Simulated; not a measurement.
# Sc2NS2 MXene monolayer in a perpendicular field

Wanted: the out-of-plane response of the Sc2NS2 MXene monolayer. A positive field points along +c.

Main program and level: unnamed code; plane-wave DFT, PBE-D3(BJ), built-in PAW (set soft_1); PAW set soft_1, in the first sound run; inputs show where later runs differ.

### Step 1. Set-up

The cell holds 5 atoms: 2 S, 2 Sc and 1 N. Cell: a = 3.155 Å, b = 3.155 Å, c = 43.244 Å, α = 90.0°, β = 90.0°, γ = 120.0°. Vacuum lies along c.

As a file:

```cif
data_structure
_symmetry_space_group_name_H-M 'P 1'
_symmetry_Int_Tables_number 1
_cell_length_a 3.1546
_cell_length_b 3.1546
_cell_length_c 43.2442
_cell_angle_alpha 90.000
_cell_angle_beta 90.000
_cell_angle_gamma 120.000
_cell_volume 372.68
loop_
_atom_site_label
_atom_site_type_symbol
_atom_site_fract_x
_atom_site_fract_y
_atom_site_fract_z
_atom_site_occupancy
S1 S 0.33333 0.66667 0.42896 1
Sc2 Sc 0.66667 0.33333 0.47122 1
N3 N 0.00000 0.00000 0.50000 1
Sc4 Sc 0.33333 0.66667 0.52878 1
S5 S 0.66667 0.33333 0.57104 1
```

### Step 2. Relaxation

The starting cell is a guess, so the in-plane lattice and the atoms are relaxed first, with the slab cut off from its images along the normal.

The input, input.yaml:

```yaml
crystal:
  lattice:
    - [3.15458, 0.0, 0.0]
    - [-1.57729, 2.7319464183, 0.0]
    - [0.0, 0.0, 43.2441631042]
  atoms:
    - { symbol: S, position: [0.3333333333, 0.6666666667, 0.4289596253] }
    - { symbol: Sc, position: [0.6666666667, 0.3333333333, 0.471216619] }
    - { symbol: "N", position: [0.0, 0.0, 0.5] }
    - { symbol: Sc, position: [0.3333333333, 0.6666666667, 0.528783381] }
    - { symbol: S, position: [0.6666666667, 0.3333333333, 0.5710403747] }
  periodic: [true, true, false]
kpoints:
  mp_grid: { grid: [12, 12, 1] }
hamiltonian:
  xc: pbe
  dispersion: d3bj
  pseudopotentials: { kind: paw, paw: { folder: soft_1 } }
scf:
  occupations: { method: fermi_dirac, width: 0.05 }
  convergence: { dr2_threshold: 1.0e-09 }
relax:
  f_tol: 0.004
  max_steps: 90
  cell: {}
output:
  write_potential: true
  write_density: true
  volumetric_format: npy
```

On the command line:

```sh
$ dft run input.yaml --threads 4 --pin off --max-ram 6144MiB --backend cpu --events-out ev --progress --plain --runs-dir out
```

Numbers of over 12 decimals in the logs are rounded to 6 here.

What it wrote:

```text
Warning: relax.cell: scf.convergence.dr2_threshold = 1e-9 eV is looser than the 1.91839896452e-10 eV advised for a relaxation that steers and ends on the stress (1e-10 eV for each atom of the cell: 5, times the square of relax.cell.stress_2d_tol = 0.05 N/m over 16.1 Å (the atoms' height at the walk's start and 5 Å past either face), 3.097e-2 GPa, over a crystal's default 0.05). What an SCF threshold leaves in a stress goes as its square root, and in the free energy as the threshold itself, and one threshold admits the most on a small cell: [figures from the program's tests cut] Set scf.convergence.dr2_threshold to 1.91839896452e-10 eV or tighter. [rest of the remark cut]
Engine: dft, aarch64-unknown-linux-gnu
Pseudopotentials: kind: paw
Pseudopotential: S, paw, valence charge 6, recommended cutoff 420 eV (normal), soft_1/S.paw
Pseudopotential: Sc, paw, valence charge 11, recommended cutoff 420 eV (normal), soft_1/Sc.paw
Pseudopotential: N, paw, valence charge 5, recommended cutoff 420 eV (normal), soft_1/N.paw
Functional definition: PBE
  parameter kappa = 0.804
  parameter beta = 0.066725
  exchange = pbe_x(kappa = kappa, mu = beta*pi^2/3)
  correlation = pbe_c(beta = beta)
Crystal: 5 atoms, lattice volume = 372.684 Å³
Basis set: ecut = 420 eV, 7189 PW (Γ), exchange–correlation on 48×48×600 points (8 copies of the dense FFT grid, shifted against one another)
Bands: 25, of which v1, the nominal top of the filled ones, is band 20 counted from 1 (19 counted from 0)
Symmetry: 12 space group operations
Space group: P-3m1 (ITA 164), of the structure as read, at distance tolerance 7.2e-5 Å
k-points: 19 of 144
Non-local potential: S, projectors of the file, l = 0: 2, l = 1: 2, l = 2: 1
Non-local potential: Sc, projectors of the file, l = 0: 3, l = 1: 2, l = 2: 3, l = 3: 1
Non-local potential: N, projectors of the file, l = 0: 2, l = 1: 2, l = 2: 1
PAW form: soft (Blöchl's): semilocal exchange-correlation on the pseudo side does not see the compensation charge
PAW one-centre angular grid: S, 110 points (default); XC on 64 Gauss nodes
PAW one-centre angular grid: Sc, 590 points (default); XC on 64 Gauss nodes
PAW one-centre angular grid: N, 110 points (default); XC on 64 Gauss nodes
Initial density: superposition of atomic densities (neutral atoms: chi_scale 0, normalization atom)
Initial wavefunctions: pseudopotential atomic-orbital guess
Functional: x = pbe(κ = 0.804, μ = 0.219515), c = pbe(β = 0.066725)
SCF iter   1: F=—  HF=-6471.261234 eV  |F-HF|=—  |Δ(HF+E_count)|=         —  Δρ=4.71e-2  dr2=1.72e1  ethr=3.10e-3  ⟨swp⟩=11.8  Hψ=3563  notcnv=0
preconditioner: auto → LDOS  [insulator: Δε(μ)=0.129 eV  Ē_g=8.690 eV  σ=0.050 eV  W_gap=0.56  n_scr=24 (ndim 8)  ℏωp=9.2 eV  f_vac=0.764  D(μ)=2.73/eV (n_scr^D=14)  ε∞_Penn≈2.1  β→1.0]
SCF iter   2: F=—  HF=-6475.723318 eV  |F-HF|=—  |Δ(HF+E_count)|=    4.46e0  Δρ=9.22e-2  dr2=5.15e1  ethr=3.10e-3  ⟨swp⟩=7.0  Hψ=1772  notcnv=0  defer=4  recentre
SCF iter   3: F=—  HF=-6468.094479 eV  |F-HF|=—  |Δ(HF+E_count)|=    7.63e0  Δρ=1.24e-2  dr2=1.12e0  ethr=3.10e-3  ⟨swp⟩=5.0  Hψ=1601  notcnv=0  defer=10
SCF iter   4: F=—  HF=-6467.864468 eV  |F-HF|=—  |Δ(HF+E_count)|=   2.30e-1  Δρ=3.81e-3  dr2=8.55e-2  ethr=2.87e-3  ⟨swp⟩=3.0  Hψ=788  notcnv=0  defer=6
SCF iter   5: F=—  HF=-6467.873979 eV  |F-HF|=—  |Δ(HF+E_count)|=   9.51e-3  Δρ=2.56e-3  dr2=7.00e-2  ethr=2.19e-4  ⟨swp⟩=4.2  Hψ=1264  notcnv=0  defer=6
SCF iter   6: F=—  HF=-6467.863319 eV  |F-HF|=—  |Δ(HF+E_count)|=   1.07e-2  Δρ=1.45e-3  dr2=2.17e-2  ethr=1.79e-4  ⟨swp⟩=2.3  Hψ=787  notcnv=0  defer=6
SCF iter   7: F=—  HF=-6467.859893 eV  |F-HF|=—  |Δ(HF+E_count)|=   3.43e-3  Δρ=4.57e-4  dr2=2.86e-3  ethr=5.55e-5  ⟨swp⟩=3.0  Hψ=924  notcnv=0  defer=6
SCF iter   8: F=—  HF=-6467.859533 eV  |F-HF|=—  |Δ(HF+E_count)|=   3.60e-4  Δρ=1.85e-4  dr2=3.92e-4  ethr=7.32e-6  ⟨swp⟩=2.4  Hψ=725  notcnv=0  defer=6
SCF iter   9: F=—  HF=-6467.859486 eV  |F-HF|=—  |Δ(HF+E_count)|=   4.73e-5  Δρ=9.35e-5  dr2=4.17e-5  ethr=1.01e-6  ⟨swp⟩=3.2  Hψ=941  notcnv=0  defer=6
SCF iter  10: F=—  HF=-6467.859481 eV  |F-HF|=—  |Δ(HF+E_count)|=   4.58e-6  Δρ=2.10e-5  dr2=1.37e-6  ethr=1.07e-7  ⟨swp⟩=3.2  Hψ=924  notcnv=0  defer=6
SCF iter  11: F=—  HF=-6467.859361 eV  |F-HF|=—  |Δ(HF+E_count)|=   1.20e-4  Δρ=5.96e-6  dr2=1.46e-7  ethr=3.52e-9  ⟨swp⟩=3.3  Hψ=1115  notcnv=0  defer=6
SCF iter  12: F=—  HF=-6467.859361 eV  |F-HF|=—  |Δ(HF+E_count)|=   2.68e-8  Δρ=2.02e-6  dr2=1.02e-8  ethr=3.74e-10  ⟨swp⟩=3.3  Hψ=895  notcnv=0  defer=6
SCF iter  13: F=-6467.859361 eV  HF=-6467.859361 eV  |F-HF|=2.65e-9  |Δ(HF+E_count)|=   1.21e-9  Δρ=3.98e-7  dr2=5.75e-10  ethr=2.56e-12  ⟨swp⟩=11.3  Hψ=4400  notcnv=0
SCF 1 converged in 13 iterations: F = -6467.859361 eV  dr2 = 5.75e-10
  greatest PAW one-centre occupation: 0.998 electrons in one spin orbital (limit 2), on the Sc atom at site 3 (counted from 0), in its partial waves of l = 0
relax step   1: F+E_penalty+E_count = -6467.85936134 eV  Δ(F+E_penalty+E_count) = +0.000e0 eV  max|allowed force component| = 1.234e0 eV/Å  Δτ_max = 0.0000 Å  P = +7.241 N/m  Ω = 372.684 Å³  fix = [c, alpha, beta]  reactions: c +0.000 N/m  (13 SCF iters, accepted)
Crystal: 5 atoms, lattice volume = 404.649 Å³
Basis set: ecut = 420 eV, 8077 PW (Γ), exchange–correlation on 48×48×600 points (8 copies of the dense FFT grid, shifted against one another)
Initial density: handed on by an earlier stage of this run
Initial wavefunctions: those handed on with the density
iter 1 solved again at ethr=6.53e-4 eV; its pass at ethr=3.10e-3 eV (dr2=2.55e-1 eV) is discarded
SCF iter   1: F=—  HF=-6468.172236 eV  |F-HF|=—  |Δ(HF+E_count)|=         —  Δρ=6.02e-3  dr2=2.56e-1  ethr=6.53e-4  ⟨swp⟩=2.0  Hψ=4459  notcnv=0
preconditioner: auto → LDOS  [metal: Δε(μ)=0.068 eV  Ē_g=7.816 eV  σ=0.050 eV  W_gap=0.31  n_scr=24 (ndim 8)  ℏωp=8.9 eV  f_vac=0.781  D(μ)=2.16/eV (n_scr^D=12)  β→1.0]
SCF iter   2: F=—  HF=-6468.168126 eV  |F-HF|=—  |Δ(HF+E_count)|=   4.11e-3  Δρ=6.45e-3  dr2=2.07e-1  ethr=6.53e-4  ⟨swp⟩=3.5  Hψ=964  notcnv=0
SCF iter   3: F=—  HF=-6468.129598 eV  |F-HF|=—  |Δ(HF+E_count)|=   3.85e-2  Δρ=1.38e-3  dr2=8.73e-3  ethr=5.31e-4  ⟨swp⟩=3.1  Hψ=1122  notcnv=0  defer=13
SCF iter   4: F=—  HF=-6468.128255 eV  |F-HF|=—  |Δ(HF+E_count)|=   1.34e-3  Δρ=2.74e-4  dr2=4.58e-4  ethr=2.24e-5  ⟨swp⟩=3.3  Hψ=1007  notcnv=0  defer=13
SCF iter   5: F=—  HF=-6468.128255 eV  |F-HF|=—  |Δ(HF+E_count)|=   4.82e-7  Δρ=8.04e-5  dr2=2.00e-5  ethr=1.18e-6  ⟨swp⟩=3.4  Hψ=923  notcnv=0  defer=13
[...]
SCF iter   6: F=—  HF=-6468.065588 eV  |F-HF|=—  |Δ(HF+E_count)|=   4.60e-5  Δρ=2.42e-5  dr2=1.99e-6  ethr=1.94e-7  ⟨swp⟩=2.9  Hψ=772  notcnv=0  defer=16
SCF iter   7: F=—  HF=-6468.065464 eV  |F-HF|=—  |Δ(HF+E_count)|=   1.24e-4  Δρ=5.80e-6  dr2=1.49e-7  ethr=5.12e-9  ⟨swp⟩=3.4  Hψ=1056  notcnv=0  defer=16
SCF iter   8: F=—  HF=-6468.065464 eV  |F-HF|=—  |Δ(HF+E_count)|=   3.60e-7  Δρ=1.16e-6  dr2=6.69e-9  ethr=3.83e-10  ⟨swp⟩=3.3  Hψ=938  notcnv=0  defer=16
SCF iter   9: F=-6468.065464 eV  HF=-6468.065464 eV  |F-HF|=1.91e-8  |Δ(HF+E_count)|=   4.52e-8  Δρ=4.30e-7  dr2=6.00e-10  ethr=2.56e-12  ⟨swp⟩=13.2  Hψ=3978  notcnv=0
SCF 3 converged in 9 iterations: F = -6468.065464 eV  dr2 = 6.00e-10
relax step   3: F+E_penalty+E_count = -6468.06546424 eV  Δ(F+E_penalty+E_count) = +6.276e-2 eV  max|allowed force component| = 1.090e0 eV/Å  Δτ_max = 0.1336 Å  P = -1.425 N/m  Ω = 409.268 Å³  energy of the carried Pulay correction = -3.292e-3 eV  fix = [c, alpha, beta]  (9 SCF iters, rejected (line search))
[...]
relax step   4: F+E_penalty+E_count = -6468.16932952 eV  Δ(F+E_penalty+E_count) = -4.110e-2 eV  max|allowed force component| = 7.822e-2 eV/Å  Δτ_max = 0.0579 Å  P = -0.216 N/m  Ω = 406.673 Å³  energy of the carried Pulay correction = -3.069e-3 eV  fix = [c, alpha, beta]  reactions: c -0.000 N/m  (9 SCF iters, accepted)
[...]
relax step   5: F+E_penalty+E_count = -6468.16985869 eV  Δ(F+E_penalty+E_count) = -5.292e-4 eV  max|allowed force component| = 2.754e-3 eV/Å  Δτ_max = 0.0042 Å  P = -0.024 N/m  Ω = 405.934 Å³  energy of the carried Pulay correction = -3.005e-3 eV  fix = [c, alpha, beta]  reactions: c -0.000 N/m  (8 SCF iters, accepted)
[...]
relax step   6: F+E_penalty+E_count = -6468.17505991 eV  Δ(F+E_penalty+E_count) = -5.201e-3 eV  max|allowed force component| = 2.436e-3 eV/Å  Δτ_max = 0.0000 Å  P = +0.080 N/m  Ω = 405.934 Å³  fix = [c, alpha, beta]  reactions: c +0.000 N/m  stress off target by 7.96e-2 N/m on what of the cell is left free  SCF on the basis re-selected at this cell (its energy is not comparable with the rows above)  (6 SCF iters)
[...]
relax step   7: F+E_penalty+E_count = -6468.17505572 eV  Δ(F+E_penalty+E_count) = +4.190e-6 eV  max|allowed force component| = 1.640e-3 eV/Å  Δτ_max = 0.0013 Å  P = +0.011 N/m  Ω = 406.275 Å³  energy of the carried Pulay correction = -2.832e-5 eV  fix = [c, alpha, beta]  reactions: c +0.000 N/m  (7 SCF iters, accepted)
iter 1 solved again at ethr=3.75e-7 eV; its pass at ethr=3.10e-3 eV (dr2=1.46e-4 eV) is discarded
SCF iter   1: F=—  HF=-6468.175122 eV  |F-HF|=—  |Δ(HF+E_count)|=         —  Δρ=8.87e-6  dr2=2.95e-8  ethr=3.75e-7  ⟨swp⟩=5.8  Hψ=5473  notcnv=0
eigensolver tolerance schedule: the retry pair's looser diagonalisation over-reported the residual by 4959.71 of it (diagonalisation noise at 1.50 of the residual, at the tolerance the schedule requests for it); recorded, not acted on — ethr = c·dr2/N_el stays at c = 1.0e-1
preconditioner: auto → LDOS  [metal: Δε(μ)=0.078 eV  Ē_g=7.762 eV  σ=0.050 eV  W_gap=0.36  n_scr=24 (ndim 8)  ℏωp=8.8 eV  f_vac=0.776  D(μ)=2.19/eV (n_scr^D=12)  β→1.0]
SCF iter   2: F=—  HF=-6468.175083 eV  |F-HF|=—  |Δ(HF+E_count)|=   3.91e-5  Δρ=3.43e-6  dr2=1.20e-7  ethr=7.55e-11  ⟨swp⟩=6.1  Hψ=1862  notcnv=0
SCF iter   3: F=—  HF=-6468.175083 eV  |F-HF|=—  |Δ(HF+E_count)|=   2.73e-9  Δρ=6.18e-7  dr2=2.81e-9  ethr=7.55e-11  ⟨swp⟩=2.8  Hψ=760  notcnv=0
SCF iter   4: F=—  HF=-6468.175083 eV  |F-HF|=—  |Δ(HF+E_count)|=  1.91e-11  Δρ=5.79e-7  dr2=1.56e-9  ethr=2.56e-12  ⟨swp⟩=18.5  Hψ=4592  notcnv=0
SCF iter   5: F=-6468.175083 eV  HF=-6468.175083 eV  |F-HF|=1.36e-7  |Δ(HF+E_count)|=   1.34e-7  Δρ=1.09e-7  dr2=1.25e-10  ethr=2.56e-12  ⟨swp⟩=10.9  Hψ=3211  notcnv=0
SCF 8 converged in 5 iterations: F = -6468.175083 eV  dr2 = 1.25e-10
relax step   8: F+E_penalty+E_count = -6468.17508269 eV  Δ(F+E_penalty+E_count) = -2.697e-5 eV  max|allowed force component| = 1.639e-3 eV/Å  Δτ_max = 0.0000 Å  P = +0.011 N/m  Ω = 406.275 Å³  fix = [c, alpha, beta]  reactions: c +0.000 N/m  stress off target by 1.11e-2 N/m on what of the cell is left free  SCF on the basis re-selected at this cell (its energy is not comparable with the rows above)  (5 SCF iters)
basis re-selected at this cell: Δ(F+E_penalty+E_count) = -2.697e-5 eV, ΔP = +0.000 N/m vs the last step (what re-selecting the basis moved, of the pressure what is left beyond the Pulay correction that the steps carried, after the strain that the cell walked since its last selection, with what the two solves' SCF thresholds leave and, on support functions, any second-order correction that the steps lacked; it is no m [...]
WARN: The input density's exchange-correlation potential varies sharply where the density is thin. Do not read a vacuum level from v_tot or v_xc, or from such a field of the output density. On a cell that repeats whose density bears no net charge and no dipole along the vacuum's axis use v_es (v_loc + v_h of the components); under efield.dipole_correction with no amplitude use v_es + v_field, which holds any external [...]
SCF converged after 5 iterations
Free energy (F): -6468.175083 eV
Harris-Foulkes:  -6468.175083 eV  (|F-HF|=1.36e-7)
Internal energy: -6468.156261 eV  (E = F + TS)
E sigma→0 (E₀):  -6468.165672 eV
Entropy (-TS):   -0.018822 eV (-3.764 meV/atom)
Fermi energy:    -6.784620 eV
--- Per-component energies (eV) ---
  E_band       = -888.291165
  E_kinetic    = 755.087538
  E_local      = -127388.381664  (includes V_loc(G=0)·N_el)
  E_nonlocal   = 385.640927
  E_hartree    = 63097.737547
  E_xc         = -410.804110
  E_vxc        = -454.225027  (∫ρ·V_xc dr)
  E_paw        = -3324.384132  (= ΣΔE_a)
  E_vpaw       = -381.887156  (= ΣTr[D̂ρ^β])
  E_aug_tail   = 0.000982  (compensation charges beyond the density's cutoff)
  E_ewald      = 60418.413663
  E_disp       = -1.467012  (pairwise vdW)
  E_smearing   = -0.018822  (= −TS)
  E_closure    = -0.000000  (closes the sum)
  Σ components = -6468.175083   (vs F -6468.175083, Δ=0.00e0)
--- Forces (eV/Å), atoms counted from 1 ---
  atom   1  S      0.00000000     0.00000000    -0.00117940
  atom   2  Sc     0.00000000    -0.00000000     0.00163887
  atom   3  N     -0.00000000     0.00000000     0.00000000
  atom   4  Sc    -0.00000000     0.00000000    -0.00163887
  atom   5  S      0.00000000    -0.00000000     0.00117940
  max |Σ_I F_I| component: 1.39e-17 eV/Å
--- 2D stress c σ (N/m, compression-positive) ---
        0.011071      -0.000000      -0.000000
       -0.000000       0.011071      -0.000000
       -0.000000      -0.000000       0.000000
  P = ½ c Tr σ = 0.0111 N/m
--- Band table (eV; the first three rows and the last of 19) ---
  k-point 0: bands = [... 16 lower, -6.4818, -6.4818, -5.7620, -5.7620, -4.2836, -4.2016, -4.2016, -3.2447, ... 1 higher]
  k-point 1: bands = [... 16 lower, -6.6458, -6.5270, -6.3158, -5.9646, -4.3854, -4.0686, -4.0140, -3.1351, ... 1 higher]
  k-point 2: bands = [... 16 lower, -7.4015, -7.0517, -6.6719, -6.3200, -4.8060, -3.7723, -3.6730, -3.1703, ... 1 higher]
  k-point 18: bands = [... 16 lower, -8.9083, -8.9083, -8.1826, -8.1826, -3.5059, -3.5059, -3.4464, -2.3617, ... 1 higher]
  the weakly bound empty levels are not read free of the cell's end (no_gap_told)
--- Relaxed structure (6 steps of the walk, 5 accepted, 2 SCFs on fresh bases) ---
  F+E_penalty+E_count = -6468.17508269 eV   max|allowed force component| = 1.639e-3 eV/Å   (the final SCF, on the basis selected at the relaxed cell)
  cell:  # Å, volume = 406.2749 Å³
    - [3.293676, 0.0, 0]
    - [-1.646838, 2.852407, 0]
    - [0, 0, 43.2441631042]
  atoms:
    - { symbol: S, position: [0.333333, 0.666667, 0.432027] }
    - { symbol: Sc, position: [0.666667, 0.333333, 0.470653] }
    - { symbol: N, position: [0, 0, 0.5] }
    - { symbol: Sc, position: [0.333333, 0.666667, 0.529347] }
    - { symbol: S, position: [0.666667, 0.333333, 0.567973] }
```

The job ended after 56 s (4 threads of Arm Neoverse N1, shared host; peak memory 0.81 GiB; 3.6 min of CPU time).

This run has no spin polarisation although its electron count is odd.

Step by step:

```tsv
step	energy less that of the first step (eV)	largest force component (eV/Å)	volume (Å³)
1	0.0000	1.2344	372.68
2	-0.2689	0.6616	404.65
3	-0.2061	1.0901	409.27
4	-0.3100	0.0782	406.67
5	-0.3105	0.0028	405.93
6*	-0.3157	0.0024	405.93
7	-0.3157	0.0016	406.27
8*	-0.3157	0.0016	406.27
```

Relaxation steps marked * repeat the geometry before them on a plane-wave basis chosen anew for their cell, so energy and pressure can jump there. Relaxation step 3 was tried and not accepted.

The run keeps the 12 symmetry operations that it works with, so distortions that break them were not tested.

```tsv
cell as run	before	after	change
a (Å)	3.155	3.294	+4.4 %
b (Å)	3.155	3.294	+4.4 %
```

The atoms that moved most (Å, along periodic axes as changes of fractional coordinates times the final cell, across vacuum about the mean position):

```tsv
atom	dx	dy	dz	length
S1	0.000	0.000	0.133	0.133
S5	0.000	0.000	-0.133	0.133
Sc4	0.000	0.000	0.024	0.024
Sc2	0.000	0.000	-0.024	0.024
```

The relaxed structure:

```xyz
5
Lattice="3.2937 0.0000 0.0000 -1.6468 2.8524 0.0000 0.0000 0.0000 43.2442" Properties=species:S:1:pos:R:3
S     0.0000    1.9016   18.6827
Sc    1.6468    0.9508   20.3530
N     0.0000    0.0000   21.6221
Sc    0.0000    1.9016   22.8912
S     1.6468    0.9508   24.5615
```

Numbers from this step:

| Quantity | Value |
| --- | --- |
| energy at zero smearing | -6468.1657 eV |

The lattice constant a goes from 3.155 to 3.294 Å.

[end of part 1 of 4]

[Logs are printed without paths, hosts, clocks, repeated set-up lines and the standing remarks that a program may print on its own settings, such as how far it seeks lower states.]

[Hosts, paths, dates, database ids (printed as entryN), source tags and the programs' standing remarks are cut or masked in the printed files.]

[Maps of the electrostatic potential energy from the program leave out the sawtooth potential of an applied field or a dipole correction, so their vacuum need not be flat; planar profiles and work functions include it.]
